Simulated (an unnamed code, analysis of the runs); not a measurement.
# linear Re chain: one bond drawn out, part 4 of 4

How fast does the current decay across a gap in a linear Re chain?

unnamed code; DFT PBEsol, plane waves, PAW; relaxation of a chain's period (the session's first sound run).

So far, conductance of the junction (G₀): step 4 (the open system, stretch of the bond -0.2 Å, k-mesh 1×1×5) 5.69; step 7 (stretch of the bond 0.7 Å) 2.99; step 8 (stretch of the bond 1.2 Å) 1.44; step 9 (stretch of the bond 1.8 Å) 0.728; step 11 (stretch of the bond 2.5 Å) 0.269.

## 12. The open system, stretch of the bond 3.3 Å, k-mesh 1×1×4

Level of this step: DFT PBEsol, plane waves, PAW; transmission of a junction in a chain (unnamed code).

The bond is now opened by 3.3 Å, the other bonds kept.

The cell differs from the one that the last finished run ended in (c 29.230 → 30.030 Å).

input.yaml

```yaml
crystal:
  lattice:
    - [7.5, 0.0, 0.0]
    - [0.0, 7.5, 0.0]
    - [0.0, 0.0, 30.0299144808]
  atoms:
    - { symbol: Re, position: [0.5, 0.5, 0.0] }
    - { symbol: Re, position: [0.5, 0.5, 0.074175798] }
    - { symbol: Re, position: [0.5, 0.5, 0.148351596] }
    - { symbol: Re, position: [0.5, 0.5, 0.222527394] }
    - { symbol: Re, position: [0.5, 0.5, 0.296703192] }
    - { symbol: Re, position: [0.5, 0.5, 0.37087899] }
    - { symbol: Re, position: [0.5, 0.5, 0.554945211] }
    - { symbol: Re, position: [0.5, 0.5, 0.62912101] }
    - { symbol: Re, position: [0.5, 0.5, 0.703296808] }
    - { symbol: Re, position: [0.5, 0.5, 0.777472606] }
    - { symbol: Re, position: [0.5, 0.5, 0.851648404] }
    - { symbol: Re, position: [0.5, 0.5, 0.925824202] }
kpoints:
  mp_grid: { grid: [1, 1, 4] }
scf:
  occupations: { method: fermi_dirac, width: 0.05 }
hamiltonian:
  xc: pbesol
output:
  transmission:
    e_range: [-2, 2]
    de: 0.035
    kmesh: [1, 1]
    reduced_basis: true
    leads: [[11, 0]]
  dos: { projected: true, e_range: [-4, 3] }
  write_potential: true
  write_density: true
  volumetric_format: npy
```

The run is started by

```bash
> dft run input.yaml --threads 4 --pin off --max-ram 8192MiB --backend cpu --events-out ev --progress --plain --runs-dir out
```

Numbers of over 12 decimals in the logs are rounded to 6 here.

The log of the run:

```text
[...]
Crystal: 12 atoms, lattice volume = 1689.183 Å³
Basis set: ecut = 420 eV, 33037 PW (Γ)
Bands: 108, of which v1, the nominal top of the filled ones, is band 90 counted from 1 (89 counted from 0)
Symmetry: 16 space group operations
[...]
k-points: 3 of 4
[...]
basis      : 497 plane waves across, 38 finite elements along
  points     : 1, standing for a mesh of 1 x 1
[...]
filled         : 23.4 meV over the level at which it is neutral
    channels       : 6.000000e0 a spin
[...]
junction   : crystal 0 to crystal 0, -0.42 to 27.39 Å
    transmission   : 5.752564e-2 a spin
[...]
conductance    : 7.9431e12 S/m² at 300 K (7.9452e12 on every other energy)
[...]
resistance     : 1.2469e-1 Ω µm² beyond half of each lead's own
[key lines of the parts left out:]
SCF converged after 13 iterations
Free energy (F): -128774.646375 eV
Fermi energy:    -1.910774 eV
```

Run time: 47 s. Hardware: 4 threads of Arm Neoverse V2, shared host; peak memory 2.7 GiB; 2.9 min of CPU time.

Transmission, one spin against energy, zero at the Fermi level:

energy (eV), transmission, one spin and a bar:
```
   -2.000      0.008 
   -1.895      0.009 
   -1.790      0.011 #
   -1.685      0.013 #
   -1.615      0.014 #
   -1.510      0.016 ##
   -1.405      0.019 ##
   -1.300      0.022 ###
   -1.195      0.025 ###
   -1.090      0.028 ####
   -0.985      0.031 #####
   -0.915      0.034 #####
   -0.810      0.037 ######
   -0.705      0.040 ######
   -0.600      0.043 #######
   -0.495      0.046 ########
   -0.390      0.049 ########
   -0.285      0.051 #########
   -0.215      0.053 #########
   -0.110      0.055 #########
   -0.005      0.058 ##########
    0.100      0.060 ##########
    0.205      0.063 ###########
    0.310      0.066 ############
    0.415      0.070 ############
    0.485      0.073 #############
    0.590      0.078 ##############
    0.695      0.084 ###############
    0.800      0.090 ################
    0.905      0.098 ##################
    1.010      0.105 ###################
    1.115      0.113 #####################
    1.185      0.118 ######################
    1.290      0.126 ########################
    1.395      0.134 #########################
    1.500      0.141 ###########################
    1.605      0.148 ############################
    1.710      0.154 #############################
    1.815      0.159 ##############################
    1.850      0.159 ##############################
    1.885      0.158 ##############################
```

The conductance is 0.0577 G₀, with 6 channels a spin open in the lead. The conductance is 0.21 times that of the last run that gave one. The lead's Hamiltonian steps by 6.2 meV, which the program lets pass, though it counts in the error estimate.

## 13. The open system, stretch of the bond 4.2 Å, k-mesh 1×1×4

The bond is now opened by 4.2 Å, the other bonds kept.

The cell differs from the one that the last finished run ended in (c 30.030 → 30.930 Å).

input.yaml, the sections that differ from step 12:

```yaml
crystal:
  lattice:
    - [7.5, 0.0, 0.0]
    - [0.0, 7.5, 0.0]
    - [0.0, 0.0, 30.9299144808]
  atoms:
    - { symbol: Re, position: [0.5, 0.5, 0.0] }
    - { symbol: Re, position: [0.5, 0.5, 0.072017427] }
    - { symbol: Re, position: [0.5, 0.5, 0.144034855] }
    - { symbol: Re, position: [0.5, 0.5, 0.216052282] }
    - { symbol: Re, position: [0.5, 0.5, 0.28806971] }
    - { symbol: Re, position: [0.5, 0.5, 0.360087137] }
    - { symbol: Re, position: [0.5, 0.5, 0.567895435] }
    - { symbol: Re, position: [0.5, 0.5, 0.639912863] }
    - { symbol: Re, position: [0.5, 0.5, 0.71193029] }
    - { symbol: Re, position: [0.5, 0.5, 0.783947718] }
    - { symbol: Re, position: [0.5, 0.5, 0.855965145] }
    - { symbol: Re, position: [0.5, 0.5, 0.927982573] }
# kpoints, scf, hamiltonian, output: as in step 12
```

The log of the run:

```text
[...]
Crystal: 12 atoms, lattice volume = 1739.808 Å³
Basis set: ecut = 420 eV, 34079 PW (Γ)
Bands: 108, of which v1, the nominal top of the filled ones, is band 90 counted from 1 (89 counted from 0)
Symmetry: 16 space group operations
[...]
k-points: 3 of 4
[...]
basis      : 497 plane waves across, 39 finite elements along
  points     : 1, standing for a mesh of 1 x 1
[...]
filled         : 23.1 meV over the level at which it is neutral
    channels       : 6.000000e0 a spin
[...]
junction   : crystal 0 to crystal 0, -0.42 to 28.29 Å
    transmission   : 8.738809e-3 a spin
[...]
conductance    : 1.2083e12 S/m² at 300 K (1.2088e12 on every other energy)
[...]
resistance     : 8.2639e-1 Ω µm² beyond half of each lead's own
[key lines of the parts left out:]
SCF converged after 13 iterations
Free energy (F): -128774.635753 eV
Fermi energy:    -1.975939 eV
```

Wall time 49 s (4 threads); peak memory 2.7 GiB; 3 min of CPU time.

Table of transmission, one spin by energy, zero at the Fermi level:

energy (eV), transmission, one spin and a bar:
```
    -2.00     0.0007 
    -1.90     0.0009 
    -1.79     0.0011 
    -1.69     0.0013 
    -1.58     0.0016 #
    -1.48     0.0019 #
    -1.37     0.0022 #
    -1.23     0.0027 #
    -1.12     0.0032 ##
    -1.02     0.0036 ##
    -0.92     0.0041 ###
    -0.81     0.0047 ###
    -0.70     0.0052 ###
    -0.60     0.0057 ####
    -0.49     0.0063 ####
    -0.39     0.0068 #####
    -0.28     0.0073 #####
    -0.18     0.0078 #####
    -0.07     0.0084 ######
    -0.01     0.0087 ######
     0.07     0.0091 ######
     0.17     0.0098 #######
     0.28     0.0106 #######
     0.38     0.0114 ########
     0.48     0.0125 #########
     0.59     0.0137 ##########
     0.69     0.0151 ###########
     0.80     0.0168 ############
     0.91     0.0187 ##############
     1.01     0.0207 ###############
     1.11     0.0230 #################
     1.22     0.0255 ###################
     1.36     0.0289 #####################
     1.47     0.0316 #######################
     1.57     0.0343 #########################
     1.68     0.0369 ###########################
     1.78     0.0393 #############################
     1.89     0.0404 ##############################
     1.99     0.0356 ##########################
```

The conductance is 0.00877 G₀, with 6 channels a spin open in the lead. The conductance is 0.15 times that of the last run that gave one. The lead's Hamiltonian steps by 6.3 meV, which the program lets pass, though it counts in the error estimate.

## 14. The series together

Times are for 4 threads of Arm Neoverse V2, shared host. The series side by side:

```
no.  stretch of the bond (Å)  conductance at 300 K (G₀)  time  memory (GiB)
  1                     -0.2                      5.688  34 s           2.4
  2                      0.3                      5.193  34 s           2.4
  3                      0.7                      2.994  35 s           2.5
  4                      1.2                      1.436  34 s           2.5
  5                      1.8                     0.7276  43 s           2.5
  6                      2.5                     0.2687  44 s           2.6
  7                      3.3                    0.05767  47 s           2.7
  8                      4.2                   0.008772  49 s           2.7
```

The runs together. The transmission by energy, zero at the Fermi level:

| energy (eV) | -0.2 | 0.3 | 1.2 | 1.8 | 3.3 | 4.2 |
| --- | --- | --- | --- | --- | --- | --- |
| -2.000 | 3.40 | 2.75 | 0.778 | 0.281 | 0.00764 | 7.4e-4 |
| -1.790 | 3.50 | 2.92 | 0.865 | 0.353 | 0.0110 | 0.00112 |
| -1.615 | 3.56 | 3.01 | 0.922 | 0.408 | 0.0143 | 0.00150 |
| -1.405 | 3.61 | 3.11 | 0.983 | 0.472 | 0.0189 | 0.00208 |
| -1.195 | 4.09 | 3.44 | 1.05 | 0.537 | 0.0247 | 0.00285 |
| -0.985 | 4.84 | 4.14 | 1.14 | 0.598 | 0.0314 | 0.00380 |
| -0.810 | 5.07 | 4.42 | 1.19 | 0.639 | 0.0370 | 0.00468 |
| -0.600 | 5.18 | 4.49 | 1.23 | 0.671 | 0.0432 | 0.00574 |
| -0.390 | 5.37 | 4.64 | 1.27 | 0.691 | 0.0486 | 0.00678 |
| -0.215 | 5.56 | 4.91 | 1.33 | 0.705 | 0.0527 | 0.00764 |
| -0.005 | 5.69 | 5.20 | 1.44 | 0.727 | 0.0575 | 0.00874 |
| 0.135 | 5.71 | 5.25 | 1.47 | 0.740 | 0.0611 | 0.00957 |
| 0.205 | 5.71 | 5.23 | 1.46 | 0.743 | 0.0631 | 0.0100 |
| 0.415 | 5.65 | 5.06 | 1.39 | 0.754 | 0.0703 | 0.0118 |
| 0.590 | 5.58 | 4.88 | 1.37 | 0.771 | 0.0783 | 0.0137 |
| 0.800 | 5.47 | 4.64 | 1.37 | 0.798 | 0.0905 | 0.0168 |
| 1.010 | 5.06 | 4.09 | 1.36 | 0.824 | 0.105 | 0.0207 |
| 1.185 | 3.74 | 3.46 | 1.36 | 0.845 | 0.118 | 0.0246 |
| 1.395 | 3.71 | 3.42 | 1.39 | 0.866 | 0.134 | 0.0298 |
| 1.605 | 3.65 | 3.36 | 1.41 | 0.883 | 0.148 | 0.0352 |
| 1.815 | 3.52 | 3.23 | 1.43 | 0.890 | 0.159 | 0.0398 |

## 15. Fit

This step: exponential fit of the tunnelling conductance (analysis of the runs above).

A straight line through the logarithm tests for exponential decay.

Conductance of the junction against stretch of one bond:

```csv
stretch of one bond (Å),conductance of the junction (G₀)
1.800,0.728
2.500,0.269
3.300,0.0577
4.200,0.00877
```

Least-squares line through the logarithm of the conductance of the junction (ln values against stretch of one bond). The fit:

| slope | intercept | r.m.s. residual | points |
| --- | --- | --- | --- |
| -1.857 | 3.173 | 0.131 | 4 |

By hand, from the two widest gaps: β = ln(0.0577 / 0.00877) / 0.9 Å = 2.09 per Å. With G ∝ exp(−2κd), κ = 1.046 Å⁻¹, and a flat barrier of ħ²κ²/2m = 3.81 eV·Å² × κ² = 4.17 eV would give it.

## 16. The same system on other settings: hamiltonian.dispersion = "d4"

This step: DFT PBEsol, plane waves, PAW; transmission of a junction in a chain; changed: hamiltonian.dispersion = "d4" (unnamed code).

The atoms of the transmission run (1.2 Å) are kept and the input is varied, to see whether the result depends on it.

input.yaml, the sections that differ from step 13:

```yaml
crystal:
  lattice:
    - [7.5, 0.0, 0.0]
    - [0.0, 7.5, 0.0]
    - [0.0, 0.0, 27.9299144808]
  atoms:
    - { symbol: Re, position: [0.5, 0.5, 0.0] }
    - { symbol: Re, position: [0.5, 0.5, 0.079752943] }
    - { symbol: Re, position: [0.5, 0.5, 0.159505886] }
    - { symbol: Re, position: [0.5, 0.5, 0.239258829] }
    - { symbol: Re, position: [0.5, 0.5, 0.319011771] }
    - { symbol: Re, position: [0.5, 0.5, 0.398764714] }
    - { symbol: Re, position: [0.5, 0.5, 0.521482343] }
    - { symbol: Re, position: [0.5, 0.5, 0.601235286] }
    - { symbol: Re, position: [0.5, 0.5, 0.680988229] }
    - { symbol: Re, position: [0.5, 0.5, 0.760741171] }
    - { symbol: Re, position: [0.5, 0.5, 0.840494114] }
    - { symbol: Re, position: [0.5, 0.5, 0.920247057] }
kpoints:
  mp_grid: { grid: [1, 1, 5] }
hamiltonian:
  xc: pbesol
  dispersion: d4
# scf, output: as in step 13
```

The log of the run:

```text
[...]
Crystal: 12 atoms, lattice volume = 1571.058 Å³
Basis set: ecut = 420 eV, 30733 PW (Γ)
Bands: 108, of which v1, the nominal top of the filled ones, is band 90 counted from 1 (89 counted from 0)
Symmetry: 16 space group operations
[...]
k-points: 3 of 5
[...]
SCF iter   1: F=—  HF=-128776.240523 eV  |F-HF|=—  |Δ(HF+E_count)|=         —  Δρ=1.27e-2  dr2=8.25e0  ethr=1.77e-3  ⟨swp⟩=7.3  Hψ=1319  notcnv=0
[...]
SCF iter  11: F=-128776.205055 eV  HF=-128776.205055 eV  |F-HF|=1.78e-8  |Δ(HF+E_count)|=   2.28e-7  Δρ=1.38e-6  dr2=8.56e-8  ethr=5.56e-11  ⟨swp⟩=5.3  Hψ=862  notcnv=0
SCF 1 converged in 11 iterations: F = -128776.205055 eV  dr2 = 8.56e-8
[...]
transmission: 35 of 210 steps passed
transmission: 70 of 210 steps passed
[...]
transmission: 210 of 210 steps passed
[...]
SCF converged after 11 iterations
Free energy (F): -128776.205055 eV
[...]
Internal energy: -128775.911179 eV  (E = F + TS)
E sigma→0 (E₀):  -128776.058117 eV
Entropy (-TS):   -0.293875 eV (-24.490 meV/atom)
Fermi energy:    -1.756028 eV
[...]
--- Band table (eV) ---
  k-point 0: bands = [... 86 lower, -2.0390, -1.8106, -1.8019, -1.7931, -1.7298, -1.6212, -1.6212, -1.5180, ... 14 higher]
  k-point 1: bands = [... 86 lower, -2.0501, -1.8509, -1.7950, -1.7871, -1.6918, -1.6918, -1.5342, -1.5284, ... 14 higher]
  k-point 2: bands = [... 86 lower, -2.0672, -1.9293, -1.8006, -1.8006, -1.7689, -1.7621, -1.5611, -1.5542, ... 14 higher]
--- Transmission ---
  basis      : 497 plane waves across, 35 finite elements along
  points     : 1, standing for a mesh of 1 x 1
[...]
filled         : 12.9 meV over the level at which it is neutral
    channels       : 6.000000e0 a spin
[...]
junction   : crystal 0 to crystal 0, -0.42 to 25.29 Å
    transmission   : 1.436401e0 a spin
[...]
conductance    : 1.9782e14 S/m² at 300 K (1.9784e14 on every other energy)
[...]
resistance     : 3.8451e-3 Ω µm² beyond half of each lead's own
```

The job ended after 34 s (4 threads; peak memory 2.5 GiB; 2.1 min of CPU time).

Numbers from this step:

```yaml
energy_at_zero_smearing: -128776.0581 eV
transmission_at_the_energy_nearest_the_fermi_level_one_spin: 1.436
step_of_the_lead_s_hamiltonian: 14.8 meV
conductance_of_the_junction: 1.436 G₀
```

Table of transmission, one spin by energy, zero at the Fermi level:

| energy (eV) | transmission, one spin |
| --- | --- |
| -2.00 | 0.778 |
| -1.90 | 0.825 |
| -1.79 | 0.865 |
| -1.69 | 0.900 |
| -1.58 | 0.932 |
| -1.48 | 0.963 |
| -1.37 | 0.993 |
| -1.23 | 1.04 |
| -1.12 | 1.09 |
| -1.02 | 1.12 |
| -0.92 | 1.16 |
| -0.81 | 1.19 |
| -0.70 | 1.21 |
| -0.60 | 1.23 |
| -0.49 | 1.25 |
| -0.39 | 1.27 |
| -0.28 | 1.30 |
| -0.18 | 1.34 |
| -0.07 | 1.40 |
| -0.01 | 1.44 |
| 0.07 | 1.46 |
| 0.14 | 1.47 |
| 0.17 | 1.46 |
| 0.28 | 1.43 |
| 0.38 | 1.40 |
| 0.48 | 1.38 |
| 0.59 | 1.37 |
| 0.69 | 1.37 |
| 0.80 | 1.37 |
| 0.91 | 1.36 |
| 1.01 | 1.36 |
| 1.11 | 1.36 |
| 1.22 | 1.37 |
| 1.36 | 1.38 |
| 1.47 | 1.39 |
| 1.57 | 1.40 |
| 1.68 | 1.42 |
| 1.78 | 1.43 |
| 1.89 | 1.43 |
| 1.99 | 1.40 |

It took 34 s against 34 s for the run it varies, and the conductance is 1.44 G₀ against 1.44 G₀.

The transmission at the energy nearest the Fermi level, one spin, channels at the energy nearest the Fermi level, one spin, step of the lead's Hamiltonian and conductance of the lead as this run defines it stay within 0.2 % plus 0.001 of the run it varies.

## 17. Outcome

```yaml
conductance_bond_stretched_by_minus_0p2_a: 5.69 G₀
conductance_bond_stretched_by_0p3_a: 5.19 G₀
conductance_bond_stretched_by_0p7_a: 2.99 G₀
conductance_bond_stretched_by_1p2_a: 1.44 G₀
conductance_bond_stretched_by_1p8_a: 0.728 G₀
conductance_bond_stretched_by_2p5_a: 0.269 G₀
conductance_bond_stretched_by_3p3_a: 0.0577 G₀
conductance_bond_stretched_by_4p2_a: 0.00877 G₀
mean_slope_of_ln_g_over_the_4_widest_gaps: 1.86 per Å, one decade in 1.24 Å
```

What this shows: The conductance falls from 5.69 G₀ to 0.00877 G₀ as the bond goes from -0.2 to 4.2 Å of stretch. The fit over the 4 widest gaps begins near contact or bends, so its slope of 1.86 per Å is a mean and no vacuum decay constant. The other bonds were kept at the relaxed length, so the jump to contact of a real chain is absent. Transport is coherent and elastic here: the atoms are frozen, so scattering by vibrations plays no part. Spin-orbit coupling is left out, which matters for the bands of heavy atoms. A junction with open d shells ran without spin, and none was tried there; atoms at the junction may want a moment. The lead's cell of one atom keeps the chain straight and evenly spaced; a zigzag or dimerised form may lie lower.

[Logs are printed without paths, hosts, clocks, repeated set-up lines and the standing remarks that a program may print on its own settings, such as how far it seeks lower states.]

[Hosts, paths, dates, database ids (printed as entryN), source tags and the programs' standing remarks are cut or masked in the printed files.]
